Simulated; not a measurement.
# Glassy 47P2O5-53CaO (mol %) (83 atoms) in motion, part 3 of 3

How do the atoms of glassy 47P2O5-53CaO (mol %) (83 atoms) move, and what local order do they keep?

Kohn-Sham DFT, PBEsol, PAW (set soft_2), plane waves.

The cell: 18 P, 10 Ca and 55 O. The quench rate of 500 K/ps is many orders above laboratory rates. The network of bonds at the start is that of the classical potential that made the cell. The Brillouin zone is sampled at Γ only, in a cell whose shortest periodic width is 11 Å.

So far, density (g/cm³): step 4 (local order late in the run) 2.46.

## (5) Single point at the last frame

The last frame is solved once more, with the analyses that the dynamics left out.

input.yaml reads:

```yaml
crystal:
  lattice:
    - [10.74966, 0.0, 0.0]
    - [0.0, 10.74966, 0.0]
    - [0.0, 0.0, 10.74966]
  atoms:
    - { symbol: P, position: [0.95251, 0.54512, 0.40337] }
    - { symbol: P, position: [0.51406, 0.42905, 0.41741] }
    - { symbol: P, position: [0.55321, 0.23449, 0.80952] }
    - { symbol: P, position: [0.88296, 0.88854, 0.64586] }
    [... 73 atom lines left out ...]
    - { symbol: O, position: [0.42081, 0.29761, 0.75709] }
    - { symbol: O, position: [0.39126, 0.72683, 0.70573] }
    - { symbol: O, position: [0.28958, 0.19227, 0.28572] }
    - { symbol: O, position: [0.79096, 0.96064, 0.73428] }
    - { symbol: O, position: [0.8703, 0.20604, 0.11394] }
    - { symbol: O, position: [0.16542, 0.17116, 0.73408] }
kpoints:
  mp_grid: { grid: [1, 1, 1] }
hamiltonian:
  xc: pbesol
scf:
  occupations: { method: fixed }
output:
  forces: true
  stress: true
  populations: true
  dos:
    method: { smearing: { sigma: 0.08 } }
    de: 0.1
    projected: { site_lists: { Ca: [Ca], O: [O], P: [P] } }
  eigenvalues: true
  write_density: true
  write_potential: true
  volumetric_format: npy
  elf: true
```

Command:

```bash
dft run input.yaml --threads 4 --pin off --max-ram 8192MiB --backend cpu --events-out ev --progress --plain --runs-dir out
```

Numbers of over 12 decimals in the logs are rounded to 6 here.

The program printed:

```text
[...]
Crystal: 83 atoms, lattice volume = 1242.179 Å³
Basis set: ecut = 420 eV, 24207 PW (Γ), exchange–correlation on 144×144×144 points (8 copies of the dense FFT grid, shifted against one another)
Bands: 343, of which v1, the nominal top of the filled ones, is band 260 counted from 1 (259 counted from 0)
Symmetry: 1 space group operations
[...]
k-points: 1
[...]
SCF iter   1: F=—  HF=-62169.602937 eV  |F-HF|=—  |Δ(HF+E_count)|=         —  Δρ=1.06e-2  dr2=1.07e0  ethr=1.77e-3  ⟨swp⟩=8.0  Hψ=1389  notcnv=0  defer=80
[...]
SCF iter  10: F=-62169.323078 eV  HF=-62169.323078 eV  |F-HF|=5.14e-8  |Δ(HF+E_count)|=   1.21e-7  Δρ=1.42e-6  dr2=3.06e-8  ethr=1.92e-11  ⟨swp⟩=32.0  Hψ=4353  notcnv=0
SCF 1 converged in 10 iterations: F = -62169.323078 eV  dr2 = 3.06e-8
[...]
SCF converged after 10 iterations
Free energy (F): -62169.323078 eV
[...]
Internal energy: -62169.323078 eV  (E = F + TS)
E sigma→0 (E₀):  -62169.323078 eV
Fermi energy:    2.929887 eV
[...]
--- Forces (eV/Å), atoms counted from 1 ---
  atom   1  P      0.90713023    -0.31296831    -0.91840393
  atom   2  P      2.12220150     1.58425623    -0.78926147
  atom   3  P     -0.67305697    -1.03866253    -1.11879090
  atom   4  P     -1.59625377    -0.09962074     1.67903024
  atom   5  P     -0.87023121     0.87713101     0.43848319
  atom   6  P      1.15958526    -0.88798049     1.64139978
  atom   7  P     -0.77720387    -1.24181409    -1.01583292
  atom   8  P      0.20828303     0.11352592    -0.98009030
  atom   9  P      1.81628480     1.07288425    -1.73441584
  atom  10  P     -0.60580136     0.61094435    -2.00425844
  atom  11  P     -0.16425272     0.10713898     0.94555672
  atom  12  P      0.81242946    -1.40944098    -2.63610335
  atom  13  P     -2.14575428    -1.07177875    -0.58645303
  atom  14  P      2.05562938    -0.62038941    -0.09043154
[...]
atom  82  O     -0.00988334     0.40793820    -1.09650634
  atom  83  O     -0.63611923     0.26087500     0.12189826
  max |Σ_I F_I| component: 5.48e-5 eV/Å
--- Stress (GPa, compression-positive) ---
       -2.563766       0.508959      -0.640287
        0.508961      -3.495044      -0.610872
       -0.640288      -0.610873      -4.081765
  P = ⅓ Tr σ = -3.3802 GPa (-33.802 kbar)
--- Band table (eV) ---
[...]
--- Löwdin populations: 83 sites ---
  site symbol       q [e]
     0      P      2.8875
     1      P      2.8711
     2      P      2.8962
[...]
82      O      6.8402
  spilling = 0.017190 (of n_electrons = 520.000000)
```

The job ended after 20 s (4 threads of Arm Neoverse V2, shared host; peak memory 1.4 GiB).

The run gave:

- free energy: -62169.3231 eV
- free energy per atom: -749.0280 eV/atom
- SCF cycles: 10
- pressure: -3.38 GPa
- r.m.s. force component: 0.8323 eV/Å
- longest force: 3.098 eV/Å
- Fermi energy: 2.93 eV
- gap (highest filled to lowest empty level): 4.276 eV
- spilling of the projection: 0.01719

Neighbours are counted within 2.11 Å (O-P), 3.12 Å (O-Ca), the cutoffs taken from the dynamics.

Length of the force by element and coordination:

| element | coordination | atoms | mean length of the force (eV/Å) | spread | least | most |
| --- | --- | --- | --- | --- | --- | --- |
| Ca | all | 10 | 0.538 | 0.198 | 0.317 | 0.966 |
| Ca | 4 | 1 | 0.380 | 0 | 0.380 | 0.380 |
| Ca | 5 | 3 | 0.717 | 0.217 | 0.437 | 0.966 |
| Ca | 6 | 4 | 0.511 | 0.150 | 0.317 | 0.665 |
| Ca | 7 | 2 | 0.404 | 0.0113 | 0.392 | 0.415 |
| O | all | 55 | 1.15 | 0.511 | 0.367 | 2.67 |
| O | 2 | 36 | 1.16 | 0.49 | 0.367 | 2.29 |
| O | 3 | 19 | 1.15 | 0.549 | 0.505 | 2.67 |
| P | all | 18 | 2.04 | 0.621 | 0.966 | 3.10 |

States in the cell by windows of 1 eV, zero at the Fermi level; the larger projections on atomic orbitals stand beside the total:

| from (eV) | to (eV) | total | O p | P p | O s |
| --- | --- | --- | --- | --- | --- |
| -18 | -17 | 39.1 | 1.3 | 7.1 | 27.8 |
| -17 | -16 | 6.6 | 0.2 | 1.1 | 4.7 |
| -16 | -12 | 0.0 | 0.0 | 0.0 | 0.0 |
| -12 | -11 | 6.0 | 3.4 | 0.8 | 0.8 |
| -11 | -10 | 5.6 | 3.3 | 0.8 | 0.7 |
| -10 | -9 | 8.2 | 4.9 | 1.4 | 0.9 |
| -9 | -8 | 7.8 | 4.9 | 1.6 | 0.6 |
| -8 | -7 | 6.2 | 4.0 | 1.3 | 0.5 |
| -7 | -6 | 13.0 | 8.4 | 1.1 | 2.2 |
| -6 | -5 | 33.1 | 23.1 | 3.8 | 4.3 |
| -5 | -4 | 47.0 | 36.1 | 5.0 | 4.0 |
| -4 | -3 | 38.1 | 33.0 | 2.0 | 1.5 |
| -3 | -2 | 52.0 | 47.8 | 1.5 | 0.5 |
| -2 | -1 | 58.7 | 55.1 | 1.5 | 0.4 |
| -1 | 0 | 52.6 | 50.6 | 0.5 | 0.2 |
| 0 | 1 | 1.7 | 1.6 | 0.0 | 0.0 |
| 1 | 4 | 0.0 | 0.0 | 0.0 | 0.0 |
| 4 | 5 | 2.0 | 0.1 | 0.0 | 0.4 |

The curve was stored every 0.10 eV, coarse against its broadening of 0.08 eV, so these counts are rough.

With fixed occupations the program's Fermi level is the highest filled level; weight inside the gap is the broadening of levels at its edges.

Between -26 and -18 eV lie 124 more states.

The levels nearest the highest filled one (over half full), pooled over k-points and spins:

| level less the highest filled one (eV) | occupation |
| --- | --- |
| -0.399 | 2 |
| -0.366 | 2 |
| -0.302 | 2 |
| -0.181 | 2 |
| -0.152 | 2 |
| 0 | 2 |
| 4.28 | 0 |
| 5.26 | 0 |
| 5.40 | 0 |
| 5.55 | 0 |
| 5.62 | 0 |
| 5.67 | 0 |

Electrostatic potential energy in the bc plane at fractional x = 0.602, with atoms of P and Ca and O within 0.2 Å of it. With pseudopotentials it is smooth inside the atoms' cores, unlike the true potential.

Ten even steps from '0' (-44 eV) to '9' (10 eV), each cell a mean:
```
899999999899999999999888897202
999999985358999999999999999646
999998762038999999999999999999
999986323469999999999999999999
999985102689999999888899999999
999985335799999999885358999999
999941158999999999982016999889
899940169999999999995237987667
789986799999999999999999873003
689999999999999999999999861001
789999999999999999999999873113
887999999999999999999999987667
621499999985478999999999999999
510389999984258999999999999999
733699999997678999999999999998
201589999999989999999999999997
000255799999999999999999999875
201310289999999999999999999644
766620389888999999999999999757
999987887667899999999877899999
999999975225789999987421479999
999999975335789999986100168999
999999987667899999986200268889
999999999888999999998644688424
```
Columns run along b (10.7 Å; values clipped at the 3rd and 97th percentile), rows up along c (10.7 Å). Atoms in or near the plane, at fractional coordinates: P at (0.05, 0.30), Ca at (0.76, 0.08), Ca at (0.92, 0.60), O at (0.07, 0.44), O at (0.18, 0.69), O at (0.17, 0.24), O at (0.94, 0.98).

Valence density in the bc plane at fractional x = 0.602, with atoms of P and Ca and O within 0.2 Å of it. It is the smooth field of the valence electrons, not physical close to the nuclei.

Ten steps, logarithmic in the rise over the least value, from '_' (0.0 e/Å³) to '@' (6.1 e/Å³), each cell a mean:
```
++--..........::==++==--..__________..::::::::::::--**@@@@%%
==::....::::--++##%%##++::________..::----::......::==######
::......::--==**%%@@%%++::________..::----::....__..::--====
........::====**####**==::________..::::::::....____....::::
......::--++++++++++--::..________..::--======::..____..::::
::....--++####**==--::..____........::==**%%##++::......::::
....::==##@@@@##==::..______..::::..--++%%@@@@**--....::::::
::..::++%%@@@@##==..________........::==##%%%%**--::==++++==
==....--++##**==::..__________..____..::--====--::==##@@@@##
++::....::----::..______________________..........++%%@@@@%%
==::::::......______..........__________________..==##%%%%##
==++++==--..______..--====--::........__________..::--++++==
**@@@@%%++::..__..--++####**==::::::::..______..........::--
##@@@@%%++::..__..--++##%%##++--::::::....____......__....==
**##%%**==::..__..::==****++==::........______________..::--
++++++++==--::......::------::..__________________....::--==
++--==**####**==::............________......______..--++****
**==++##@@@@%%**--..____..__________..........__..::++######
++==++**%%@@%%++--::::..____________....::........::==**##**
::::::==++**++====++++--..____________..::------::::--====--
..____..::::::--++####++--..__________..--**%%%%**--........
..__________..--++####++::..__________..++%%@@@@%%++::::::..
::..__________..--====--..____________..==##@@@@%%==--==++==
++::..________..::::::..______________..::++****++--++%%@@%%
```
Columns run along b (10.7 Å), rows up along c (10.7 Å). Atoms in or near the plane, at fractional coordinates: P at (0.05, 0.30), Ca at (0.76, 0.08), Ca at (0.92, 0.60), O at (0.07, 0.44), O at (0.18, 0.69), O at (0.17, 0.24), O at (0.94, 0.98).

The surroundings of Ca24, which has 7 bonded neighbours where the commonest count for Ca is 6, nearest first, numbered as they follow in the input and with coordinates relative to it.

| atom | x | y | z | distance (Å) | bonds | Fx | Fy | Fz (eV/Å) |
| --- | --- | --- | --- | --- | --- | --- | --- | --- |
| Ca24 | 0.00 | 0.00 | 0.00 | 0.00 | 7 | -0.09 | -0.14 | -0.38 |
| O60 | -2.18 | -0.73 | -0.36 | 2.33 | 3 | 0.33 | 1.15 | 0.53 |
| O65 | 1.18 | -1.43 | -1.48 | 2.37 | 3 | 1.01 | -0.46 | 0.40 |
| O37 | -0.67 | 1.87 | -1.30 | 2.38 | 2 | -0.29 | 0.74 | 0.40 |
| O39 | 1.24 | 1.73 | 1.18 | 2.44 | 3 | -0.43 | -0.26 | 0.07 |
| O73 | -0.92 | 1.06 | 2.00 | 2.45 | 3 | -2.01 | -1.13 | -1.34 |
| O69 | 2.16 | 1.28 | -1.09 | 2.74 | 3 | -0.56 | -0.48 | 0.51 |
| O82 | 0.36 | -1.85 | 1.99 | 2.74 | 2 | -0.01 | 0.41 | -1.10 |
| P15 | 0.17 | 1.98 | 2.37 | 3.09 | 4 | 1.17 | 0.65 | 2.45 |
| P9 | 2.47 | 1.96 | 0.21 | 3.16 | 4 | 1.82 | 1.07 | -1.73 |
| O72 | 3.07 | -1.20 | 0.34 | 3.31 | 2 | 0.40 | -0.06 | 0.16 |
| P11 | 2.43 | -2.28 | -1.06 | 3.50 | 4 | -0.16 | 0.11 | 0.95 |
| P3 | -3.05 | -1.55 | -1.28 | 3.65 | 4 | -0.67 | -1.04 | -1.12 |
| P12 | -0.89 | 3.36 | -1.44 | 3.76 | 4 | 0.81 | -1.41 | -2.64 |
| Ca22 | -3.15 | -0.59 | 2.07 | 3.81 | 6 | 0.29 | -0.27 | -0.12 |
| O59 | 0.99 | 1.21 | 3.53 | 3.86 | 2 | 0.10 | 1.22 | 1.06 |

The column of bonds counts only the pairs O-P within 2.11 Å, O-Ca within 3.12 Å; other neighbours, such as metal atoms beside each other in a compound, aren't counted, and periodic images can show an atom twice.

## (6) Outcome

```json
{
  "mean temperature, second half": "398.8 K",
  "temperature swing, second half": "37.16 K",
  "slope of the conserved energy against time, by least squares": "-0.3909 meV/atom/ps",
  "free energy per atom": "-749.0280 eV/atom",
  "pressure": "-3.38 GPa",
  "r.m.s. force component": "0.8323 eV/Å",
  "gap (highest filled to lowest empty level)": "4.276 eV",
  "wall time of the 3 DFT runs": "30 min"
}
```

In words: Over the second half of 280 fs the temperature averages 399 K, falling from about 442 to 367 K (means over the first and last quarter of that half). The conserved energy stays within 0.20 meV/atom, peak to peak. The mean temperature of 399 K lies well off the 300 K of the input, so the thermostat hasn't yet brought the run to equilibrium. The count of bonds goes from 123 in the first frame to 129 in the last, by one set of cutoffs: 7 pairs passed out of them and 13 came within. The run spans 0.28 ps, too short for its means to be equilibrium values. Counting bonds as in the table, 40 % of Ca atoms have 6, 65 % of O atoms have 2 and all P atoms have 4 bonded neighbours. 31 % of the oxygens bridge two formers (P) and 69 % are non-bridging.

Filled and empty levels are parted by 4.28 eV (at Γ alone); a semilocal functional tends to put such gaps too low. In a disordered cell it changes from sample to sample, and tail or defect levels can set it.

**Limits.** The network of bonds at the start is that of the classical potential that made the cell; in DFT 7 of its 123 bonded pairs passed out of the cutoffs and 13 came within them. The pressure of -3.4 GPa is that of one thermal frame at a volume set beforehand, without the kinetic term.

[Logs are printed without paths, hosts, clocks, repeated set-up lines and the standing remarks that a program may print on its own settings, such as how far it seeks lower states.]

[Hosts, paths, dates, database ids (printed as entryN), source tags and the programs' standing remarks are cut or masked in the printed files.]
